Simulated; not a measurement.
# Thickness series of a FeCo/CdF2/FeCo junction, part 9 of 9

How fast does the current through FeCo/CdF2/FeCo fall with each added layer? Both electrodes are FeCo B2(001) sqrt2 x sqrt2; the barrier is CdF2 fluorite(001) (Cd and Cd faces). In the first transport cell, after relaxation, the nearest pair of electrode and barrier is Fe–Cd at 2.91 Å, at a slant, at the lower face and Fe–Cd at 2.91 Å, at a slant, at the upper one. All share a net of side 3.882 Å, which strains the lower electrode by -3.4 % and the barrier by +0.0 %, against typed lattice constants near PBE's. The first steps treat the bulk electrodes alone.

PBE DFT, plane waves, PAW files (the session's first sound run).

So far. Step 13 (Decay with thickness): From the end points alone, β = ln(6.21e+12 / 1.37e+12) / 5.47 Å = 1.51 / 5.47 Å = 0.28 Å⁻¹. One end point carries an error estimate of 391 %; a factor of 4.9 on it would move β by 0.29 Å⁻¹. Step 15 (The same cell, other settings, 62 atoms): The transmission at the Fermi level, both spins, is 0.00755 against 0.00762 in the twin: no change within 1 %, at 2.6 times the CPU time.

The structure was built from a prototype and need not be the compound's stable phase.

## (16) A check of the settings, 59 atoms

This step: PBE DFT, plane waves, PAW files; ballistic transmission by layer matching between semi-infinite leads; changed: kpoints.mp_grid.grid = [3, 3, 1].

System of this step: FeCo/CdF2/FeCo. The cell holds 59 atoms: 28 Fe, 24 Co, 3 Cd and 4 F. Cell: a = 3.882 Å, b = 3.882 Å, c = 59.531 Å, α = 90.0°, β = 90.0°, γ = 90.0°. Regions: left electrode, 26 atoms (14 Fe and 12 Co); barrier, 7 atoms (3 Cd and 4 F); right electrode, 26 atoms (14 Fe and 12 Co). Vacuum lies along c.

This run repeats an earlier one, its twin (the conductance run, 5 atomic planes between the electrodes), with one setting changed (kpoints.mp_grid.grid; files written aside). It is meant to test whether the SCF mesh is converged. Where the input is shown as a difference, that is against the step before, not the twin.

File input.yaml:

```yaml
crystal:
  lattice:
    - [3.882, 0.0, 0.0]
    - [0.0, 3.882, 0.0]
    - [0.0, 0.0, 59.5310738165]
  atoms:
    - { symbol: Fe, position: [0.0, 0.0, 0.1175856498], spin: 2.4 }
    - { symbol: Fe, position: [0.5, 0.5, 0.1175856498], spin: 2.4 }
    - { symbol: Co, position: [0.5, 0.0, 0.1426143217], spin: 1.7 }
    - { symbol: Co, position: [0.0, 0.5, 0.1426143217], spin: 1.7 }
    - { symbol: Fe, position: [0.0, 0.0, 0.1676429936], spin: 2.4 }
    - { symbol: Fe, position: [0.5, 0.5, 0.1676429936], spin: 2.4 }
    - { symbol: Co, position: [0.5, 0.0, 0.1926716655], spin: 1.7 }
    - { symbol: Co, position: [0.0, 0.5, 0.1926716655], spin: 1.7 }
    - { symbol: Fe, position: [0.0, 0.0, 0.2177003374], spin: 2.4 }
    - { symbol: Fe, position: [0.5, 0.5, 0.2177003374], spin: 2.4 }
    - { symbol: Co, position: [0.5, 0.0, 0.2427290093], spin: 1.7 }
    - { symbol: Co, position: [0.0, 0.5, 0.2427290093], spin: 1.7 }
    - { symbol: Fe, position: [0.0, 0.0, 0.2677576812], spin: 2.4 }
    - { symbol: Fe, position: [0.5, 0.5, 0.2677576812], spin: 2.4 }
    - { symbol: Co, position: [0.5, 0.0, 0.292786353], spin: 1.7 }
    - { symbol: Co, position: [0.0, 0.5, 0.292786353], spin: 1.7 }
    - { symbol: Fe, position: [0.0, 0.0, 0.3178150249], spin: 2.4 }
    - { symbol: Fe, position: [0.5, 0.5, 0.3178150249], spin: 2.4 }
    - { symbol: Co, position: [0.5, 0.0, 0.3428436968], spin: 1.7 }
    - { symbol: Co, position: [0.0, 0.5, 0.3428436968], spin: 1.7 }
    - { symbol: Fe, position: [0.0, 0.0, 0.3678723687], spin: 2.4 }
    - { symbol: Fe, position: [0.5, 0.5, 0.3678723687], spin: 2.4 }
    - { symbol: Co, position: [0.5, 0.0, 0.3929010406], spin: 1.7 }
    - { symbol: Co, position: [0.0, 0.5, 0.3929010406], spin: 1.7 }
    - { symbol: Fe, position: [0.0, 0.0, 0.4175310668], spin: 2.4 }
    - { symbol: Fe, position: [0.5, 0.5, 0.4175310668], spin: 2.4 }
    - { symbol: Cd, position: [0.5, 0.0, 0.4539846326] }
    - { symbol: F, position: [0.0, 0.0, 0.4768884092] }
    - { symbol: F, position: [0.5, 0.5, 0.4768884092] }
    - { symbol: Cd, position: [0.0, 0.5, 0.4999999966] }
    - { symbol: F, position: [0.5, 0.5, 0.5231115808] }
    - { symbol: F, position: [0.0, 0.0, 0.5231115808] }
    - { symbol: Cd, position: [0.5, 0.0, 0.5460153609] }
    - { symbol: Fe, position: [0.0, 0.0, 0.5824689357], spin: 2.4 }
    - { symbol: Fe, position: [0.5, 0.5, 0.5824689357], spin: 2.4 }
    - { symbol: Co, position: [0.5, 0.0, 0.6070989594], spin: 1.7 }
    - { symbol: Co, position: [0.0, 0.5, 0.6070989594], spin: 1.7 }
    - { symbol: Fe, position: [0.0, 0.0, 0.6321276313], spin: 2.4 }
    - { symbol: Fe, position: [0.5, 0.5, 0.6321276313], spin: 2.4 }
    - { symbol: Co, position: [0.5, 0.0, 0.6571563032], spin: 1.7 }
    - { symbol: Co, position: [0.0, 0.5, 0.6571563032], spin: 1.7 }
    - { symbol: Fe, position: [0.0, 0.0, 0.6821849751], spin: 2.4 }
    - { symbol: Fe, position: [0.5, 0.5, 0.6821849751], spin: 2.4 }
    - { symbol: Co, position: [0.5, 0.0, 0.707213647], spin: 1.7 }
    - { symbol: Co, position: [0.0, 0.5, 0.707213647], spin: 1.7 }
    - { symbol: Fe, position: [0.0, 0.0, 0.7322423188], spin: 2.4 }
    - { symbol: Fe, position: [0.5, 0.5, 0.7322423188], spin: 2.4 }
    - { symbol: Co, position: [0.5, 0.0, 0.7572709907], spin: 1.7 }
    - { symbol: Co, position: [0.0, 0.5, 0.7572709907], spin: 1.7 }
    - { symbol: Fe, position: [0.0, 0.0, 0.7822996626], spin: 2.4 }
    - { symbol: Fe, position: [0.5, 0.5, 0.7822996626], spin: 2.4 }
    - { symbol: Co, position: [0.5, 0.0, 0.8073283345], spin: 1.7 }
    - { symbol: Co, position: [0.0, 0.5, 0.8073283345], spin: 1.7 }
    - { symbol: Fe, position: [0.0, 0.0, 0.8323570064], spin: 2.4 }
    - { symbol: Fe, position: [0.5, 0.5, 0.8323570064], spin: 2.4 }
    - { symbol: Co, position: [0.5, 0.0, 0.8573856783], spin: 1.7 }
    - { symbol: Co, position: [0.0, 0.5, 0.8573856783], spin: 1.7 }
    - { symbol: Fe, position: [0.0, 0.0, 0.8824143502], spin: 2.4 }
    - { symbol: Fe, position: [0.5, 0.5, 0.8824143502], spin: 2.4 }
magnetization:
  spin_polarized: true
kpoints:
  mp_grid: { grid: [3, 3, 1] }
scf:
  occupations: { method: fermi_dirac, width: 0.1 }
  max_iter: 150
hamiltonian:
  xc: pbe
output:
  transmission:
    kmesh: [18, 18]
    e_range: [-0.26, 0.27]
    de: 0.0375
    leads: [[10, 14], [45, 49]]
```

Command:

```console
> dft run input.yaml --threads 8 --pin off --max-ram 40960MiB --backend cuda --events-out ev --progress --plain --runs-dir out
```

Numbers of over 12 decimals in the logs are rounded to 6 here.

The program printed:

```text
[...]
Crystal: 59 atoms, lattice volume = 897.129 Å³
Basis set: ecut = 420 eV, 17703 PW (Γ)
Bands: 632, of which v1, the nominal top of the filled ones, is band 472 counted from 1 (471 counted from 0)
Symmetry: 16 space group operations
[...]
k-points: 3 of 9
[...]
Starting moments: Σ|m| = 108 μB on 52 of 59 sites
[...]
SCF iter   1: F=—  HF=-276467.218834 eV  |F-HF|=—  |Δ(HF+E_count)|=         —  Δρ=9.94e-2 (↑3.44e-2 ↓9.94e-2)  dr2=1.85e2  dr2_m=2.85e1  M=120.511 μB ∫|m|=122.483 μB  β_m=0.30  ethr=3.10e-3  ⟨swp⟩=6.5  Hψ=15474  notcnv=0  defer=204
[...]
SCF iter   6: F=—  HF=-276474.832077 eV  |F-HF|=—  |Δ(HF+E_count)|=   2.82e-1  Δρ=2.52e-3 (↑2.11e-3 ↓2.52e-3)  dr2=1.81e-1  dr2_m=1.81e-2  M=116.755 μB ∫|m|=123.398 μB  β_m=0.76  ethr=7.16e-5  ⟨swp⟩=2.0  Hψ=5660  notcnv=0  defer=459
[...]
SCF iter  15: F=—  HF=-276474.980328 eV  |F-HF|=—  |Δ(HF+E_count)|=   1.67e-8  Δρ=1.92e-6 (↑1.92e-6 ↓1.65e-6)  dr2=1.26e-7  dr2_m=3.78e-9  M=116.285 μB ∫|m|=123.285 μB  β_m=0.66  ethr=6.04e-11  ⟨swp⟩=2.8  Hψ=7109  notcnv=0  defer=459
[...]
SCF 1 converged in 17 iterations: F = -276474.980328 eV  dr2 = 6.02e-8
[...]
SCF converged after 17 iterations
[...]
--- Transmission ---
  basis      : 137 plane waves across, 47 finite elements along
  points     : 55, standing for a mesh of 18 x 18
  on the GPU : 55 up, 55 down of these points
[...]
filled         : 31.5 meV under the level at which it is neutral
    channels       : 1.904321e0 up, 1.626543e0 down
[...]
slowest decay  : 0.0881 /Å at (0.4444, 0.1667)
[...]
filled         : 29.6 meV under the level at which it is neutral
    channels       : 1.904321e0 up, 1.626543e0 down
[...]
slowest decay  : 0.0788 /Å at (0.4444, 0.1667)
  junction   : crystal 0 to crystal 1, 15.89 to 43.54 Å
    transmission   : 1.933247e-2 up, 3.253619e-3 down
[...]
resistance     : 1.4525e-1 Ω µm² beyond half of each lead's own
```

The job ended after 96 s (1 × NVIDIA GB200 with 8 threads of Arm Neoverse V2, shared host; peak memory 2.3 GiB; 10 min of CPU time).

Residual by cycle:

cycle, log10 residual and a bar from the least value:
```
        1        2.3 ##############################
        2        1.3 ###########################
        4        0.5 ########################
        5       -0.2 ######################
        7       -1.0 ####################
        8       -1.9 #################
       10       -3.3 #############
       11       -4.1 ##########
       13       -5.8 #####
       14       -6.2 ####
       16       -7.4 
       17       -7.2
```

The run finished with changed settings (kpoints.mp_grid.grid = [3, 3, 1]); it serves as a test.

The conductance is 6.8e12 S/m² against 6.2e12 S/m² in the twin: a change of +10 %.

The two runs compared:

| quantity | this run | sound run | difference |
| --- | --- | --- | --- |
| free energy (eV) | -276474.98 | -276475.23 | 0.254 |
| Fermi energy (eV) | 12.566 | 12.549 | 0.0164 |
| magnetization (μB) | 116.28 | 118.68 | -2.40 |
| absolute magnetization (μB) | 123.31 | 125.42 | -2.11 |
| transmission at the Fermi level, spin up | 0.019332 | 0.019241 | 9.2e-5 |
| transmission at the Fermi level, spin down | 0.0032536 | 9.119e-4 | 0.00234 |
| potential step in the lower lead (meV) | 8.3 | 8 | 0.300 |
| ballistic conductance of the lower lead (S/m²) | 9.095e14 | 8.819e14 | 2.8e13 |
| potential step in the upper lead (meV) | 8.3 | 8 | 0.300 |
| ballistic conductance of the upper lead (S/m²) | 9.143e14 | 8.833e14 | 3.1e13 |

One result that differs is the transmission at the Fermi level, spin down, 0.00325 against 9.1e-4.

## (17) Summary of results

| Property | Result |
| --- | --- |
| 1/G at 9.82 Å gap | 0.161 Ω um² |
| 1/G at 15.3 Å gap | 0.729 Ω um² |
| decay constant β | 0.28 Å⁻¹ |
| magnetoresistance, thickest barrier | 1200 % |

**Reading.** A fit of ln G against d gives β = 0.28 Å⁻¹, and step by step the slopes are 0.37 and 0.18 Å⁻¹. They differ by more than a fifth, so the fit is an average; how much of this is a real bend and how much error of the runs wasn't traced. At the Fermi level the layers of the barrier in the wide-window run (7 planes) hold from 0.0018 to 0.082 states an eV and atom. The magnetoresistance at the largest thickness is 1200 %. The parallel state conducts better by far. Ideal junctions at zero disorder overstate measured magnetoresistance, often by a large factor. The program's largest error estimate on these conductances is 391 %, from the leads' potential steps, in the run that gave 1.4e12 S/m², so that value may be off by a large factor, and what is derived from it shares the doubt. No spin-orbit coupling, phonons, disorder or image charges enter; the interfaces are ordered, one cell wide and lattice-matched by strain. Semilocal gaps are too small, which can bring a band edge of the barrier nearer to the Fermi level than it is.

[Logs are printed without paths, hosts, clocks, repeated set-up lines and the standing remarks that a program may print on its own settings, such as how far it seeks lower states.]

[Hosts, paths, dates, database ids (printed as entryN), source tags and the programs' standing remarks are cut or masked in the printed files.]
